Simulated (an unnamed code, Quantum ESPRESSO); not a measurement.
# Zr3SiO8 in the doped fluorite structure: Hubbard U from linear response, part 2 of 3

Linear response gives U from how a shell's filling answers a small shift of its potential. The runs below do this for Zr3SiO8 in the doped fluorite structure.

functionals named at each step; plane waves, U on orthogonalised atomic orbitals unless named otherwise, collinear spin, no spin–orbit coupling.

So far, computed U (eV): step 4 (PBEsol, q = 0 alone, QE, GBRV) 2.85.

## 7. PBEsol, q-mesh 2×2×2, with V, QE, GBRV

Level of this step: PBEsol with U on Zr d by linear response and V(Zr–O) computed, ortho-atomic projectors, GBRV potentials (Quantum ESPRESSO).

With the ligand p shell among the responding shells, the off-diagonal response gives the inter-site V too, and the on-site U can change with the larger space. hp.x does this by perturbation theory on a saved ground state with a vanishing U.

File hp.in:

```
&inputhp
  prefix = 'pw'
  outdir = './tmp/'
  nq1 = 2, nq2 = 2, nq3 = 2
  conv_thr_chi = 1.0e-06
  iverbosity = 2
/
```

Command:

```
$ OMP_NUM_THREADS=1 mpirun -n 16 hp.x -nk 16 -in hp.in > hp.out
```

Log:

```text
[banner, memory and clock lines left out]
Program HP v.7.5 starts
[...]
Calculation of Hubbard parameters using the HP code based on DFPT
[...]
Exchange-correlation= PBESOL
[...]
unit-cell volume          =      823.4439 (a.u.)^3
     number of atoms/cell      =            12
[...]
Input Hubbard parameters (in eV):
[...]
The grid of q-points ( 2, 2, 2)  (  6 q-points ) :
[...]
Calculation for q #   1 = (   0.0000000   0.0000000   0.0000000 )
[...]
unit-cell volume          =     823.4439 (a.u.)^3
     number of atoms/cell      =           12
[...]
number of electrons       =        88.00
     number of Kohn-Sham states=           53
     kinetic-energy cutoff     =      45.0000  Ry
     charge density cutoff     =     360.0000  Ry
     Exchange-correlation= PBESOL
[...]
Hubbard projectors: ortho-atomic
[...]
16 Sym. Ops., with inversion, found
[...]
number of k points=    18  Fermi-Dirac smearing, width (Ry)=  0.0037
[...]
Number of occupied Hubbard levels =   45.3134
     Atomic wfc used for Hubbard projectors are orthogonalized
[...]
G cutoff =  801.1222  (  95049 G-vectors)     FFT grid: ( 60, 60, 60)
     G cutoff =  400.5611  (  33401 G-vectors)  smooth grid: ( 45, 45, 45)
[...]
Atomic wfc used for the projector on the Hubbard manifold are orthogonalized
[...]
atom #  4   q point #   4   iter #   1
      chi:   1   0.0257056588
      chi:   2   0.0257056588
      chi:   3   0.0257056588
[...]
chi:  10  -0.0012846567
      chi:  11  -0.0012846567
[...]
atom #  4   q point #   4   iter #   2
      chi:   1   0.0137999589   residue:    0.0119057000
      chi:   2   0.0137999589   residue:    0.0119057000
      chi:   3   0.0137999589   residue:    0.0119057000
[...]
atom #  4   q point #   4   iter #   3
[...]
atom #  4   q point #   4   iter #  10
[...]
atom #  4   q point #   4   iter #  11
[...]
chi:  10  -0.0006507168   residue:    0.0000005863
      chi:  11  -0.0006507168   residue:    0.0000005863
[...]
CONVERGENCE HAS BEEN REACHED
[...]
q #   1 =  0.000000000   0.000000000   0.000000000
[...]
q #   2 =  0.000000000   0.000000000  -0.500000000
[...]
q #   3 =  0.000000000  -0.500000000  -0.500000000
[...]
q #   4 = -0.500000000  -0.500000000  -0.500000000
[...]
Post-processing calculation of Hubbard parameters ...
[...]
```

The response of each shell:

```
               site  electrons  χ₀ (1/eV)  χ (1/eV)  U (eV)
Zr (site 1 of hp.x)      2.172    -0.3012   -0.1623    3.16
Zr (site 2 of hp.x)      2.172    -0.3012   -0.1623    3.16
Zr (site 3 of hp.x)      2.172    -0.3012   -0.1623    3.16
 O (site 4 of hp.x)      4.850    -0.1781  -0.07063    8.95
 O (site 5 of hp.x)      4.850    -0.1781  -0.07063    8.95
 O (site 6 of hp.x)      4.850    -0.1781  -0.07063    8.95
 O (site 7 of hp.x)      4.850    -0.1781  -0.07063    8.95
 O (site 8 of hp.x)      4.850    -0.1781  -0.07063    8.95
 O (site 9 of hp.x)      4.850    -0.1781  -0.07063    8.95
O (site 10 of hp.x)      4.850    -0.1781  -0.07063    8.95
O (site 11 of hp.x)      4.850    -0.1781  -0.07063    8.95
```

For Zr the on-site elements alone give 1/χ₀ − 1/χ = 2.84 eV, and the program reports 3.16 eV from the full matrices.

Inter-site terms:

```
pair  distance (Å)  V (eV)
Zr–O          2.18    0.67
```

Hubbard_parameters.dat:

```text
=-------------------------------------------------------------------------------=

                                 Hubbard U parameters:

       site n.  type  label  spin  new_type  new_label  manifold  Hubbard U (eV)
         1        1   Zr       1      1         Zr         4d       3.1645
         2        1   Zr       1      1         Zr         4d       3.1645
         3        1   Zr       1      1         Zr         4d       3.1645
         4        2   O        1      2         O          2p       8.9524
         5        2   O        1      2         O          2p       8.9524
         6        2   O        1      2         O          2p       8.9524
         7        2   O        1      2         O          2p       8.9524
         8        2   O        1      2         O          2p       8.9524
         9        2   O        1      2         O          2p       8.9524
        10        2   O        1      2         O          2p       8.9524
        11        2   O        1      2         O          2p       8.9524

  =-------------------------------------------------------------------------------=

                           Hubbard V parameters:
                      (adapted for a supercell 3x3x3)

            Atom 1     Atom 2    Distance (Bohr)  Hubbard V (eV)

             1 Zr       1 Zr        0.000000        3.1645
             1 Zr       4 O         4.114702        0.6734
             1 Zr      71 O         4.114702        0.6734
             1 Zr      66 O         4.114702        0.6734
             1 Zr      65 O         4.114702        0.6734
             1 Zr      10 O         4.114702        0.6734
             1 Zr       8 O         4.114702        0.6734
             1 Zr       7 O         4.114702        0.6734
             1 Zr      69 O         4.114702        0.6734
             1 Zr     194 Zr        6.627702        0.0564
             1 Zr     171 Zr        6.627702        0.0564
             1 Zr      98 Zr        6.627702        0.0564
             1 Zr      75 Zr        6.627702        0.0564
             1 Zr      63 Zr        6.627702        0.0564
             1 Zr      62 Zr        6.627702        0.0564
             1 Zr       3 Zr        6.627702        0.0564
             1 Zr       2 Zr        6.627702        0.0564
             1 Zr     196 O         7.689350       -0.0215
             1 Zr     172 O         7.689350       -0.0215
             1 Zr     163 O         7.689350       -0.0215
             1 Zr     142 O         7.689350       -0.0215
             1 Zr     107 O         7.689350       -0.0215
             1 Zr      83 O         7.689350       -0.0215
             1 Zr      54 O         7.689350       -0.0215
             1 Zr      33 O         7.689350       -0.0215
             1 Zr     200 O         7.689350       -0.0215
             1 Zr     178 O         7.689350       -0.0215
             1 Zr     164 O         7.689350       -0.0215
             1 Zr     139 O         7.689350       -0.0215
             1 Zr     102 O         7.689350       -0.0215
             1 Zr      77 O         7.689350       -0.0215
             1 Zr      57 O         7.689350       -0.0215
             1 Zr      29 O         7.689350       -0.0215
             1 Zr      70 O         7.911278       -0.0169
             1 Zr      68 O         7.911278       -0.0169
             1 Zr      67 O         7.911278       -0.0169
             1 Zr      64 O         7.911278       -0.0169
             1 Zr      11 O         7.911278       -0.0169
             1 Zr       9 O         7.911278       -0.0169
             1 Zr       6 O         7.911278       -0.0169
             1 Zr       5 O         7.911278       -0.0169
             1 Zr     133 Zr        9.372987       -0.0525
             1 Zr      61 Zr        9.372987       -0.0525
             1 Zr     157 Zr        9.372987       -0.0469
             1 Zr     208 O        10.065855       -0.0628
             1 Zr     188 O        10.065855       -0.0628
```

U on Zr is 3.16 eV. No earlier run differs from this one in a single respect, so no shift is read off.

Spin is switched off in this run, so a non-magnetic state is imposed, not found.

## 8. PBEsol, q-mesh 2×2×2, from U = 3 eV, QE, GBRV

The response is now measured on a state that already has a U. Where the value that comes out equals the one put in, U is self-consistent. hp.x does this by perturbation theory on a saved ground state with the starting U. Its pw.x runs are not shown.

hp.in is that of step 7.

Log:

```text
[banner, memory and clock lines left out]
Program HP v.7.5 starts
[...]
Calculation of Hubbard parameters using the HP code based on DFPT
[...]
Exchange-correlation= PBESOL
[...]
unit-cell volume          =      823.4439 (a.u.)^3
     number of atoms/cell      =            12
[...]
Input Hubbard parameters (in eV):
[...]
The grid of q-points ( 2, 2, 2)  (  6 q-points ) :
[...]
CONVERGENCE HAS BEEN REACHED
[...]
q #   1 =  0.000000000   0.000000000   0.000000000
[...]
q #   2 =  0.000000000   0.000000000  -0.500000000
[...]
q #   3 =  0.000000000  -0.500000000  -0.500000000
[...]
q #   4 = -0.500000000   0.000000000   0.000000000
[...]
q #   5 = -0.500000000   0.000000000  -0.500000000
[...]
q #   6 = -0.500000000  -0.500000000  -0.500000000
[...]
Post-processing calculation of Hubbard parameters ...
[...]
```

Bare and screened response, and U:

```
               site  electrons  χ₀ (1/eV)  χ (1/eV)  U (eV)
Zr (site 1 of hp.x)      2.040    -0.2741   -0.1547    2.81
Zr (site 2 of hp.x)      2.040    -0.2741   -0.1547    2.81
Zr (site 3 of hp.x)      2.040    -0.2741   -0.1547    2.81
```

For Zr the on-site elements alone give 1/χ₀ − 1/χ = 2.81 eV, and the program reports 2.81 eV from the full matrices.

Hubbard_parameters.dat:

```text
=-------------------------------------------------------------------------------=

                                 Hubbard U parameters:

       site n.  type  label  spin  new_type  new_label  manifold  Hubbard U (eV)
         1        1   Zr       1      1         Zr         4d       2.8145
         2        1   Zr       1      1         Zr         4d       2.8145
         3        1   Zr       1      1         Zr         4d       2.8145

  =-------------------------------------------------------------------------------=

          chi0 matrix :
   -0.274060    0.001188    0.001188    0.000501   -0.000069    0.001188    0.000501    0.001188
   -0.000069   -0.000103   -0.000069   -0.000069    0.000501    0.001188    0.001188   -0.000103
   -0.000069    0.001188   -0.000103    0.001188   -0.000069   -0.000026   -0.000069   -0.000069

    0.001188   -0.274060    0.001188   -0.000069    0.000501    0.001188    0.001188    0.000501
    0.001188   -0.000069   -0.000103    0.001188    0.001188    0.000501   -0.000069   -0.000069
   -0.000103   -0.000069    0.001188   -0.000103   -0.000069   -0.000069   -0.000026   -0.000069

    0.001188    0.001188   -0.274060    0.001188    0.001188    0.000501   -0.000069    0.001188
    0.000501   -0.000069    0.001188   -0.000103    0.001188   -0.000069    0.000501    0.001188
   -0.000069   -0.000103   -0.000069   -0.000069   -0.000103   -0.000069   -0.000069   -0.000026

    0.000501   -0.000069    0.001188   -0.274060    0.001188    0.001188   -0.000103   -0.000069
   -0.000069    0.000501    0.001188   -0.000069   -0.000103   -0.000069    0.001188    0.000501
    0.001188    0.001188   -0.000026   -0.000069   -0.000069   -0.000103    0.001188   -0.000069

   -0.000069    0.000501    0.001188    0.001188   -0.274060    0.001188   -0.000069   -0.000103
    0.001188    0.001188    0.000501    0.001188   -0.000069   -0.000103   -0.000069    0.001188
    0.000501   -0.000069   -0.000069   -0.000026   -0.000069    0.001188   -0.000103   -0.000069

    0.001188    0.001188    0.000501    0.001188    0.001188   -0.274060   -0.000069    0.001188
   -0.000103   -0.000069    0.001188    0.000501    0.001188   -0.000069   -0.000103    0.001188
   -0.000069    0.000501   -0.000069   -0.000069   -0.000026   -0.000069   -0.000069   -0.000103

    0.000501    0.001188   -0.000069   -0.000103   -0.000069   -0.000069   -0.274060    0.001188
    0.001188    0.000501   -0.000069    0.001188   -0.000103    0.001188   -0.000069   -0.000026
   -0.000069   -0.000069    0.000501    0.001188    0.001188   -0.000103   -0.000069    0.001188

    0.001188    0.000501    0.001188   -0.000069   -0.000103    0.001188    0.001188   -0.274060
    0.001188   -0.000069    0.000501    0.001188    0.001188   -0.000103   -0.000069   -0.000069
   -0.000026   -0.000069    0.001188    0.000501   -0.000069   -0.000069   -0.000103   -0.000069

   -0.000069    0.001188    0.000501   -0.000069    0.001188   -0.000103    0.001188    0.001188
   -0.274060    0.001188    0.001188    0.000501   -0.000069   -0.000069   -0.000103   -0.000069
   -0.000069   -0.000026    0.001188   -0.000069    0.000501    0.001188   -0.000069   -0.000103

   -0.000103   -0.000069   -0.000069    0.000501    0.001188   -0.000069    0.000501   -0.000069
    0.001188   -0.274060    0.001188    0.001188   -0.000026   -0.000069   -0.000069   -0.000103
    0.001188   -0.000069   -0.000103   -0.000069    0.001188    0.000501    0.001188    0.001188

   -0.000069   -0.000103    0.001188    0.001188    0.000501    0.001188   -0.000069    0.000501
    0.001188    0.001188   -0.274060    0.001188   -0.000069   -0.000026   -0.000069    0.001188
   -0.000103   -0.000069   -0.000069   -0.000103   -0.000069    0.001188    0.000501   -0.000069

   -0.000069    0.001188   -0.000103   -0.000069    0.001188    0.000501    0.001188    0.001188
    0.000501    0.001188    0.001188   -0.274060   -0.000069   -0.000069   -0.000026   -0.000069
   -0.000069   -0.000103    0.001188   -0.000069   -0.000103    0.001188   -0.000069    0.000501

    0.000501    0.001188    0.001188   -0.000103   -0.000069    0.001188   -0.000103    0.001188
   -0.000069   -0.000026   -0.000069   -0.000069   -0.274060    0.001188    0.001188    0.000501
   -0.000069    0.001188    0.000501    0.001188   -0.000069   -0.000103   -0.000069   -0.000069

    0.001188    0.000501   -0.000069   -0.000069   -0.000103   -0.000069    0.001188   -0.000103
   -0.000069   -0.000069   -0.000026   -0.000069    0.001188   -0.274060    0.001188   -0.000069
    0.000501    0.001188    0.001188    0.000501    0.001188   -0.000069   -0.000103    0.001188

    0.001188   -0.000069    0.000501    0.001188   -0.000069   -0.000103   -0.000069   -0.000069
   -0.000103   -0.000069   -0.000069   -0.000026    0.001188    0.001188   -0.274060    0.001188
```

U on Zr is 2.81 eV. No earlier run differs from this one in a single respect, so no shift is read off.

Spin is switched off in this run, so a non-magnetic state is imposed, not found.

## 9. PBEsol, q-mesh 2×2×2, atomic projectors, QE, GBRV

The orbitals on which electrons are counted define U, so another set of projectors gives another number. hp.x does this by perturbation theory on a saved ground state with a vanishing U. Its pw.x runs are not shown.

hp.in is that of step 8.

Log:

```text
[banner, memory and clock lines left out]
Program HP v.7.5 starts
[...]
Calculation of Hubbard parameters using the HP code based on DFPT
[...]
Exchange-correlation= PBESOL
[...]
unit-cell volume          =      823.4439 (a.u.)^3
     number of atoms/cell      =            12
[...]
Input Hubbard parameters (in eV):
[...]
The grid of q-points ( 2, 2, 2)  (  6 q-points ) :
[...]
CONVERGENCE HAS BEEN REACHED
[...]
q #   1 =  0.000000000   0.000000000   0.000000000
[...]
q #   2 =  0.000000000   0.000000000  -0.500000000
[...]
q #   3 =  0.000000000  -0.500000000  -0.500000000
[...]
q #   4 = -0.500000000   0.000000000   0.000000000
[...]
q #   5 = -0.500000000   0.000000000  -0.500000000
[...]
q #   6 = -0.500000000  -0.500000000  -0.500000000
[...]
Post-processing calculation of Hubbard parameters ...
[...]
```

Site by site:

```
               site  electrons  χ₀ (1/eV)  χ (1/eV)  U (eV)
Zr (site 1 of hp.x)      4.328    -0.3895   -0.2355    1.68
Zr (site 2 of hp.x)      4.328    -0.3895   -0.2355    1.68
Zr (site 3 of hp.x)      4.328    -0.3895   -0.2355    1.68
```

For Zr the on-site elements alone give 1/χ₀ − 1/χ = 1.68 eV, and the program reports 1.68 eV from the full matrices.

U on Zr is 1.68 eV. No earlier run differs from this one in a single respect, so no shift is read off.

Spin is switched off in this run, so a non-magnetic state is imposed, not found.

(Part 2 of 3 ends here.)

[Logs and program files are shortened in this print: banners, set-up blocks, solver, clock and traceback lines can be left out without a mark of their own.]

[Logs are printed without paths, hosts, clocks, repeated set-up lines and the standing remarks that a program may print on its own settings, such as how far it seeks lower states.]

[Hosts, paths, dates, database ids (printed as entryN), source tags and the programs' standing remarks are cut or masked in the printed files.]

[Where a cell is said to come from a database of computed structures, the database is the Materials Project.]
